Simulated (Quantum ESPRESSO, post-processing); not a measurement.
# 2H-MoSe2, layer by layer, part 4 of 8

Wanted: polarisability and band edges of 2H-MoSe2, layer by layer.

Quantum ESPRESSO 7.5; plane-wave DFT, PBE, GBRV ultrasoft pseudopotentials.

So far. Step 3 (SCF with pw.x, 1 layer: no field): The run needed 11 iterations to bring the estimated error under 1e-09 Ry; the largest force on any atom, held or free, is 0.13 eV/Å. Step 7 (Potential by pp.x, 1 layer): The slope in the vacuum is 0.100 eV/Å for an applied 0.10 V/Å, as it should be.

### 8. Bands along a path, 1 layer: no field

The density is frozen and the levels are solved along a path.

Input file n1.f0.bands.in:

```
&control
  prefix = 'n1.f0.bands'
  outdir = './out'
  pseudo_dir = './pseudo'
  calculation = 'bands'
  tefield = .true.
  dipfield = .true.
/
&system
  ibrav = 0
  nat = 3
  ntyp = 2
  ecutwfc = 40
  ecutrho = 200
  occupations = 'smearing'
  smearing = 'fd'
  degauss = 0.004
  edir = 3
  emaxpos = 0.97
  eopreg = 0.04
  eamp = 0.0
  nbnd = 17
/
&electrons
  conv_thr = 1e-07
  mixing_beta = 0.4
  electron_maxstep = 120
  mixing_mode = 'local-TF'
/
ATOMIC_SPECIES
  Se  78.9710  se_pbe_v1.uspp.F.UPF
  Mo  95.9500  mo_pbe_v1.uspp.F.UPF
CELL_PARAMETERS angstrom
  3.28366507600000 0.00000000000000 0.00000000000000
  -1.64183253800000 2.84373737400000 0.00000000000000
  0.00000000000000 0.00000000000000 20.53106367400000
ATOMIC_POSITIONS crystal
  Se  0.333333333300 0.666666666700 0.418491764500
  Mo  0.000000000000 0.000000000000 0.500000000000
  Se  0.333333333300 0.666666666700 0.581508235500
K_POINTS crystal_b
4
  0.0000000000 0.0000000000 0.0000000000 12
  0.5000000000 0.0000000000 0.0000000000 12
  0.3333333333 0.3333333333 0.0000000000 12
  0.0000000000 0.0000000000 0.0000000000 1
```

On the command line:

```bash
> cp -r out/n1.f0.save out/n1.f0.bands.save
> cp out/n1.f0.xml out/n1.f0.bands.xml
> OMP_NUM_THREADS=1 mpirun -n 4 pw.x -nk 4 -in n1.f0.bands.in > n1.f0.bands.out
```

Output:

```text
[banner, memory and clock lines left out]
Program PWSCF v.7.5 starts

          URL

     Presently no symmetry can be used with electric field

     Atomic positions and unit cell read from directory:
     ./out/n1.f0.bands.save/

     G-vector sticks info

     bravais-lattice index     =            0
     lattice parameter (alat)  =       6.2052  a.u.
     unit-cell volume          =    1293.7680 (a.u.)^3
     number of atoms/cell      =            3
     number of atomic types    =            2
     number of electrons       =        26.00
     number of Kohn-Sham states=           17
     kinetic-energy cutoff     =      40.0000  Ry
     charge density cutoff     =     200.0000  Ry
     Exchange-correlation= SLA  PW   PBE  PBE
                           (   1   4   3   4   0   0   0)

     celldm(1)=   6.205228  celldm(2)=   0.000000  celldm(3)=   0.000000
     celldm(4)=   0.000000  celldm(5)=   0.000000  celldm(6)=   0.000000

     crystal axes: (cart. coord. in units of alat)
               a(1) = (   1.000000   0.000000   0.000000 )
               a(2) = (  -0.500000   0.866025   0.000000 )
               a(3) = (   0.000000   0.000000   6.252484 )

     reciprocal axes: (cart. coord. in units 2 pi/alat)
               b(1) = (  1.000000  0.577350 -0.000000 )
               b(2) = (  0.000000  1.154701  0.000000 )
               b(3) = (  0.000000 -0.000000  0.159936 )

     PseudoPot. # 1 for Se read from file:
     ./pseudo/se_pbe_v1.uspp.F.UPF
     Pseudo is Ultrasoft + core correction, Zval =  6.0
     Generated by new atomic code, or converted to UPF format
     Using radial grid of  877 points,  6 beta functions with:
                l(1) =   0
                l(2) =   0
                l(3) =   1
                l(4) =   1
                l(5) =   2
                l(6) =   2
     Q(r) pseudized with  8 coefficients,  rinner =    1.300   1.300   1.300
                                                       1.300   1.300

     PseudoPot. # 2 for Mo read from file:
     ./pseudo/mo_pbe_v1.uspp.F.UPF
     Pseudo is Ultrasoft + core correction, Zval = 14.0
     Generated by new atomic code, or converted to UPF format
     Using radial grid of  889 points,  6 beta functions with:
                l(1) =   0
                l(2) =   0
                l(3) =   1
                l(4) =   1
                l(5) =   2
                l(6) =   2
     Q(r) pseudized with  6 coefficients,  rinner =    1.000   1.000   1.000
                                                       1.000   1.000

     atomic species   valence    mass     pseudopotential
     Se                6.00    78.97100     Se( 1.00)
     Mo               14.00    95.95000     Mo( 1.00)

     No symmetry found

   Cartesian axes

     site n.     atom                  positions (alat units)
         1        Se     tau(   1) = (  -0.0000000   0.5773503   2.6166131  )
         2        Mo     tau(   2) = (   0.0000000   0.0000000   3.1262420  )
         3        Se     tau(   3) = (  -0.0000000   0.5773503   3.6358710  )

     number of k points=    37  Fermi-Dirac smearing, width (Ry)=  0.0040
                       cart. coord. in units 2pi/alat
        k(    1) = (   0.0000000   0.0000000   0.0000000), wk =   0.0540541
        k(    2) = (   0.0416667   0.0240563   0.0000000), wk =   0.0540541
        k(    3) = (   0.0833333   0.0481125   0.0000000), wk =   0.0540541
        k(    4) = (   0.1250000   0.0721688   0.0000000), wk =   0.0540541
        k(    5) = (   0.1666667   0.0962250   0.0000000), wk =   0.0540541
        k(    6) = (   0.2083333   0.1202813   0.0000000), wk =   0.0540541
        k(    7) = (   0.2500000   0.1443376   0.0000000), wk =   0.0540541
        k(    8) = (   0.2916667   0.1683938   0.0000000), wk =   0.0540541
        k(    9) = (   0.3333333   0.1924501   0.0000000), wk =   0.0540541
        k(   10) = (   0.3750000   0.2165064   0.0000000), wk =   0.0540541
        k(   11) = (   0.4166667   0.2405626   0.0000000), wk =   0.0540541
        k(   12) = (   0.4583333   0.2646189   0.0000000), wk =   0.0540541
        k(   13) = (   0.5000000   0.2886751   0.0000000), wk =   0.0540541
        k(   14) = (   0.4861111   0.3127314   0.0000000), wk =   0.0540541
        k(   15) = (   0.4722222   0.3367877   0.0000000), wk =   0.0540541
        k(   16) = (   0.4583333   0.3608439   0.0000000), wk =   0.0540541
        k(   17) = (   0.4444444   0.3849002   0.0000000), wk =   0.0540541
        k(   18) = (   0.4305556   0.4089564   0.0000000), wk =   0.0540541
        k(   19) = (   0.4166667   0.4330127   0.0000000), wk =   0.0540541
        k(   20) = (   0.4027778   0.4570690   0.0000000), wk =   0.0540541
        k(   21) = (   0.3888889   0.4811252   0.0000000), wk =   0.0540541
        k(   22) = (   0.3750000   0.5051815   0.0000000), wk =   0.0540541
        k(   23) = (   0.3611111   0.5292377   0.0000000), wk =   0.0540541
        k(   24) = (   0.3472222   0.5532940   0.0000000), wk =   0.0540541
        k(   25) = (   0.3333333   0.5773503   0.0000000), wk =   0.0540541
        k(   26) = (   0.3055556   0.5292377   0.0000000), wk =   0.0540541
        k(   27) = (   0.2777778   0.4811252   0.0000000), wk =   0.0540541
        k(   28) = (   0.2500000   0.4330127   0.0000000), wk =   0.0540541
        k(   29) = (   0.2222222   0.3849002   0.0000000), wk =   0.0540541
        k(   30) = (   0.1944444   0.3367877   0.0000000), wk =   0.0540541
        k(   31) = (   0.1666667   0.2886751   0.0000000), wk =   0.0540541
        k(   32) = (   0.1388889   0.2405626   0.0000000), wk =   0.0540541
        k(   33) = (   0.1111111   0.1924501   0.0000000), wk =   0.0540541
        k(   34) = (   0.0833333   0.1443376   0.0000000), wk =   0.0540541
        k(   35) = (   0.0555556   0.0962250   0.0000000), wk =   0.0540541
        k(   36) = (   0.0277778   0.0481125   0.0000000), wk =   0.0540541
        k(   37) = (   0.0000000   0.0000000   0.0000000), wk =   0.0540541

     Dense  grid:    61555 G-vectors     FFT dimensions: (  27,  27, 180)

     Smooth grid:    44269 G-vectors     FFT dimensions: (  25,  25, 160)

     The potential is recalculated from file :
     ./out/n1.f0.bands.save/charge-density

     negative rho (up, down):  2.805E-03 0.000E+00

     Adding external electric field

     Computed dipole along edir(3) :
        Dipole                0.0001 Ry au,          0.0001 Debye
        Dipole field          0.0000 Ry au,

        Potential amp.       -0.0000 Ry
        Total length         37.2462 bohr

     Starting wfcs are   21 randomized atomic wfcs

     Band Structure Calculation
     Davidson diagonalization with overlap

[...]
-2.4663  -2.3992  -1.5365  -1.4502  -0.7400   2.4542   2.5774   2.6384
     2.7329

          k = 0.0833 0.0481 0.0000 (  5543 PWs)   bands (ev):

   -61.2186 -35.3757 -35.2025 -35.1884 -14.5749 -13.6139  -5.7428  -2.7414
    -2.5930  -2.3934  -1.6539  -1.3744  -0.7581   2.2569   2.3288   2.6235
     2.6839

          k = 0.1250 0.0722 0.0000 (  5515 PWs)   bands (ev):

   -61.2166 -35.3711 -35.2241 -35.1933 -14.4570 -13.5485  -5.6026  -3.0204
    -2.8440  -2.2760  -1.8269  -1.3513  -0.8051   1.9788   2.0654   2.4627
     2.8358

          k = 0.1667 0.0962 0.0000 (  5509 PWs)   bands (ev):

   -61.2140 -35.3653 -35.2522 -35.1998 -14.2977 -13.4604  -5.4252  -3.3592
    -3.1300  -2.1205  -2.0321  -1.4235  -0.8999   1.6818   1.9773   2.2749
     3.0070

          k = 0.2083 0.1203 0.0000 (  5517 PWs)   bands (ev):

   -61.2110 -35.3584 -35.2848 -35.2073 -14.1032 -13.3531  -5.2384  -3.7189
    -3.4453  -2.2486  -1.9362  -1.5798  -1.0479   1.4930   2.0249   2.0834
     3.1751

          k = 0.2500 0.1443 0.0000 (  5505 PWs)   bands (ev):

   -61.2078 -35.3510 -35.3195 -35.2153 -13.8819 -13.2317  -5.1005  -4.0421
    -3.7853  -2.4600  -1.7724  -1.7357  -1.2204   1.4249   1.9086   2.1827
     3.3247

          k = 0.2917 0.1684 0.0000 (  5527 PWs)   bands (ev):

   -61.2046 -35.3540 -35.3437 -35.2234 -13.6448 -13.1030  -5.1231  -4.2282
    -4.1372  -2.6542  -1.9554  -1.5343  -1.3609   1.4552   1.7657   2.4039
     3.4479

          k = 0.3333 0.1925 0.0000 (  5535 PWs)   bands (ev):

   -61.2016 -35.3860 -35.3368 -35.2309 -13.4067 -12.9753  -5.3423  -4.4784
    -4.2514  -2.8227  -2.1047  -1.4168  -1.3488   1.5510   1.6644   2.6437
     3.5426

          k = 0.3750 0.2165 0.0000 (  5529 PWs)   bands (ev):

   -61.1991 -35.4133 -35.3309 -35.2373 -13.1856 -12.8588  -5.6283  -4.7816
    -4.2321  -2.9591  -2.2144  -1.3729  -1.1945   1.6062   1.6823   2.8641
     3.6105

          k = 0.4167 0.2406 0.0000 (  5532 PWs)   bands (ev):

   -61.1971 -35.4342 -35.3263 -35.2422 -13.0033 -12.7646  -5.8824  -5.0204
    -4.2291  -3.0593  -2.2875  -1.2647  -1.0818   1.5832   1.8219   3.0363
     3.6551

          k = 0.4583 0.2646 0.0000 (  5530 PWs)   bands (ev):

   -61.1958 -35.4473 -35.3235 -35.2453 -12.8820 -12.7029  -6.0541  -5.1731
    -4.2378  -3.1204  -2.3287  -1.1582  -1.0145   1.5801   1.9361   3.1430
     3.6802

          k = 0.5000 0.2887 0.0000 (  5516 PWs)   bands (ev):

   -61.1954 -35.4518 -35.3225 -35.2463 -12.8392 -12.6814  -6.1146  -5.2257
    -4.2428  -3.1410  -2.3420  -1.1146  -0.9924   1.5812   1.9821   3.1788
     3.6883

          k = 0.4861 0.3127 0.0000 (  5522 PWs)   bands (ev):

   -61.1954 -35.4511 -35.3224 -35.2476 -12.8355 -12.6788  -6.1038  -5.2272
    -4.2388  -3.1541  -2.3381  -1.2456  -0.9067   1.5851   1.9874   3.1931
     3.6395

          k = 0.4722 0.3368 0.0000 (  5524 PWs)   bands (ev):

   -61.1952 -35.4493 -35.3221 -35.2514 -12.8245 -12.6712  -6.0715  -5.2319
    -4.2269  -3.1903  -2.3289  -1.4667  -0.8161   1.5933   2.0050   3.2313
     3.5115

          k = 0.4583 0.3608 0.0000 (  5528 PWs)   bands (ev):

   -61.1950 -35.4461 -35.3216 -35.2577 -12.8068 -12.6591  -6.0180  -5.2409
    -4.2082  -3.2414  -2.3195  -1.7324  -0.7515   1.5975   2.0395   3.2382
     3.3883

          k = 0.4444 0.3849 0.0000 (  5556 PWs)   bands (ev):

   -61.1947 -35.4418 -35.3209 -35.2660 -12.7831 -12.6428  -5.9442  -5.2553
    -4.1842  -3.2978  -2.3158  -2.0311  -0.7048   1.5882   2.0950   3.0726
     3.4372

          k = 0.4306 0.4090 0.0000 (  5536 PWs)   bands (ev):

   -61.1944 -35.4364 -35.3201 -35.2763 -12.7544 -12.6234  -5.8508  -5.2762
    -4.1571  -3.3503  -2.3508  -2.3220  -0.6667   1.5599   2.1719   2.8695
     3.5399

          k = 0.4167 0.4330 0.0000 (  5514 PWs)   bands (ev):

   -61.1940 -35.4299 -35.3192 -35.2880 -12.7224 -12.6017  -5.7393  -5.3042
    -4.1300  -3.3918  -2.6792  -2.3406  -0.6294   1.5126   2.2658   2.6787
     3.6542

          k = 0.4028 0.4571 0.0000 (  5514 PWs)   bands (ev):

   -61.1936 -35.4226 -35.3183 -35.3009 -12.6886 -12.5791  -5.6113  -5.3384
    -4.1077  -3.4178  -3.0027  -2.3718  -0.5878   1.4500   2.3697   2.5133
     3.7684

          k = 0.3889 0.4811 0.0000 (  5500 PWs)   bands (ev):

   -61.1932 -35.4144 -35.3174 -35.3143 -12.6552 -12.5571  -5.4692  -5.3765
    -4.0987  -3.4271  -3.3047  -2.4137  -0.5400   1.3774   2.3792   2.4761
     3.8737

          k = 0.3750 0.5052 0.0000 (  5506 PWs)   bands (ev):

   -61.1928 -35.4058 -35.3276 -35.3166 -12.6245 -12.5371  -5.4148  -5.3172
    -4.1222  -3.5570  -3.4215  -2.4620  -0.4878   1.3022   2.2787   2.5767
     3.9627

          k = 0.3611 0.5292 0.0000 (  5524 PWs)   bands (ev):

   -61.1926 -35.3970 -35.3402 -35.3160 -12.5992 -12.5209  -5.4484  -5.1630
    -4.2090  -3.7169  -3.4064  -2.5096  -0.4372   1.2342   2.2112   2.6620
     4.0297

          k = 0.3472 0.5533 0.0000 (  5508 PWs)   bands (ev):

   -61.1924 -35.3894 -35.3502 -35.3156 -12.5820 -12.5101  -5.4721  -5.0273
    -4.3396  -3.7795  -3.3902  -2.5464  -0.3983   1.1851   2.1740   2.7212
     4.0707

          k = 0.3333 0.5774 0.0000 (  5520 PWs)   bands (ev):

   -61.1923 -35.3860 -35.3546 -35.3154 -12.5757 -12.5061  -5.4811  -4.9653
    -4.4087  -3.7921  -3.3827  -2.5611  -0.3830   1.1667   2.1628   2.7431
     4.0842

          k = 0.3056 0.5292 0.0000 (  5522 PWs)   bands (ev):

   -61.1926 -35.3948 -35.3417 -35.3161 -12.6057 -12.5240  -5.4378  -5.1313
    -4.1907  -3.7632  -3.4189  -2.4936  -0.4504   1.2404   2.1951   2.6454
     4.0356

          k = 0.2778 0.4811 0.0000 (  5512 PWs)   bands (ev):

   -61.1936 -35.4032 -35.3198 -35.3184 -12.7045 -12.5810  -5.3076  -5.2943
    -3.9386  -3.6012  -3.5018  -2.3124  -0.6167   1.3989   2.2533   2.3810
     3.9189

          k = 0.2500 0.4330 0.0000 (  5534 PWs)   bands (ev):

   -61.1954 -35.4025 -35.3225 -35.2969 -12.8746 -12.6765  -5.3516  -5.0425
    -3.9162  -3.5731  -3.2167  -2.0743  -0.7981   1.4912   2.0846   2.2760
     3.7906

          k = 0.2222 0.3849 0.0000 (  5526 PWs)   bands (ev):

   -61.1980 -35.3912 -35.3283 -35.2748 -13.1047 -12.8036  -5.2647  -4.6902
    -3.9934  -3.5912  -2.7942  -1.8252  -0.9395   1.3863   1.9321   2.2193
     3.6937

          k = 0.1944 0.3368 0.0000 (  5530 PWs)   bands (ev):

   -61.2011 -35.3698 -35.3356 -35.2543 -13.3737 -12.9513  -5.0985  -4.2652
    -4.1085  -3.5271  -2.4032  -1.5974  -1.0415   1.2340   1.8762   2.0923
     3.6185

          k = 0.1667 0.2887 0.0000 (  5536 PWs)   bands (ev):

   -61.2047 -35.3439 -35.3403 -35.2360 -13.6570 -13.1068  -4.9881  -4.1348
    -3.8351  -3.3340  -2.0980  -1.4143  -1.1165   1.2154   1.8524   1.9482
     3.5199

          k = 0.1389 0.2406 0.0000 (  5536 PWs)   bands (ev):

   -61.2085 -35.3526 -35.3055 -35.2202 -13.9322 -13.2583  -5.0843  -3.9211
    -3.4996  -2.9525  -1.9782  -1.2920  -1.0985   1.3332   1.8466   1.9137
     3.3671

          k = 0.1111 0.1925 0.0000 (  5503 PWs)   bands (ev):

   -61.2122 -35.3611 -35.2693 -35.2072 -14.1806 -13.3955  -5.2993  -3.5568
    -3.2219  -2.4791  -2.0625  -1.2385  -0.9668   1.5398   1.8376   2.0963
     3.1636

          k = 0.0833 0.1443 0.0000 (  5515 PWs)   bands (ev):

   -61.2155 -35.3686 -35.2356 -35.1971 -14.3878 -13.5102  -5.5222  -3.1642
    -2.9411  -2.2200  -2.0494  -1.2542  -0.8390   1.8410   1.9534   2.3428
     2.9386

          k = 0.0556 0.0962 0.0000 (  5533 PWs)   bands (ev):

   -61.2180 -35.3744 -35.2082 -35.1899 -14.5431 -13.5963  -5.7043  -2.8176
    -2.6610  -2.3634  -1.7338  -1.3299  -0.7684   2.1812   2.2254   2.5685
     2.7337

          k = 0.0278 0.0481 0.0000 (  5555 PWs)   bands (ev):

   -61.2197 -35.3782 -35.1904 -35.1856 -14.6391 -13.6495  -5.8216  -2.5774
    -2.4582  -2.4234  -1.5523  -1.4360  -0.7416   2.4278   2.5904   2.5988
     2.7194

          k = 0.0000 0.0000 0.0000 (  5575 PWs)   bands (ev):

   -61.2202 -35.3795 -35.1842 -35.1842 -14.6716 -13.6675  -5.8619  -2.4910
    -2.4910  -2.3192  -1.4946  -1.4946  -0.7357   2.5389   2.5389   2.7718
     2.7718

     XML data file, pseudopotentials, collected wavefunctions

                                        0.00s GPU  (     421 calls)
```

Wall time 14 s (4 MPI ranks of Arm Neoverse V2, shared host); peak memory 0.28 GiB; 57 s of CPU time.

Read from the output:

| Quantity | Value |
| --- | --- |
| dipole along the normal | 2.08e-5 e·Å |
| valence top, on the run's zero | -0.3830 eV |
| conduction bottom, on the run's zero | 1.167 eV |

Band numbers count within the set of bands kept for display. The electronic bands at the labelled points (eV, zero at the highest filled level of the SCF mesh; v1 is the highest filled band, c1 the lowest empty one):

```tsv
point	v4	v3	v2	v1	c1	c2	c3	c4
Γ	-1.94	-1.11	-1.11	-0.35	2.92	2.92	3.16	3.16
halfway	-2.08	-1.39	-1.35	-0.84	1.81	2.29	2.57	3.71
M	-2.76	-1.96	-0.73	-0.61	1.96	2.37	3.56	4.07
halfway	-3.01	-2.30	-1.96	-0.25	1.90	2.65	3.06	4.04
K	-3.41	-3.00	-2.18	0.00	1.55	2.55	3.13	4.47
halfway	-2.95	-1.71	-1.03	-0.73	1.60	2.24	2.33	3.90
Γ	-1.94	-1.11	-1.11	-0.35	2.92	2.92	3.16	3.16
```

Along this path the valence top lies at K and the conduction bottom at K.

### 9. Polarisability from the dipole between 0 and 0.1 V/A, 1 layer

Numbers from this step:

* change of slope in the vacuum: 0.09999 eV/Å
* polarisability a cell: 4.152 Å³
* sheet polarisability 4πα/A: 5.588 Å

Change of the potential energy, second field less first against z:

z (Å), change of the potential energy, second field less first (eV) and a bar from the least value:
```
      0.0     -0.373 #######
      0.5     -0.696 
      1.0     -0.646 #
      1.5     -0.596 ##
      2.0     -0.546 ###
      2.5     -0.496 ####
      3.0     -0.446 ######
      3.5     -0.396 #######
      4.0     -0.346 ########
      4.5     -0.296 #########
      5.0     -0.247 ##########
      5.5     -0.197 ###########
      6.0     -0.148 ############
      6.5     -0.102 #############
      7.0     -0.060 ##############
      7.5     -0.030 ###############
      8.0     -0.014 ###############
      8.5     -0.007 ###############
      9.0     -0.004 ###############
      9.5     -0.004 ###############
     10.0     -0.002 ################
     10.5      0.002 ################
     11.0      0.004 ################
     11.5      0.004 ################
     12.0      0.007 ################
     12.5      0.014 ################
     13.0      0.029 ################
     13.5      0.059 #################
     14.0      0.101 ##################
     14.5      0.147 ###################
     15.0      0.196 ####################
     15.5      0.245 #####################
     16.0      0.295 ######################
     16.5      0.345 #######################
     17.0      0.395 ########################
     17.5      0.445 ##########################
     18.0      0.495 ###########################
     18.5      0.545 ############################
     19.0      0.595 #############################
     19.5      0.645 ##############################
     20.0      0.541 ############################
```

(Continued in part 5 of 8.)

[Logs are printed without paths, hosts, clocks, repeated set-up lines and the standing remarks that a program may print on its own settings, such as how far it seeks lower states.]

[Hosts, paths, dates, database ids (printed as entryN), source tags and the programs' standing remarks are cut or masked in the printed files.]

[Maps of the electrostatic potential energy from the unnamed code leave out the sawtooth potential of an applied field or a dipole correction, so their vacuum need not be flat; planar profiles and work functions include it.]
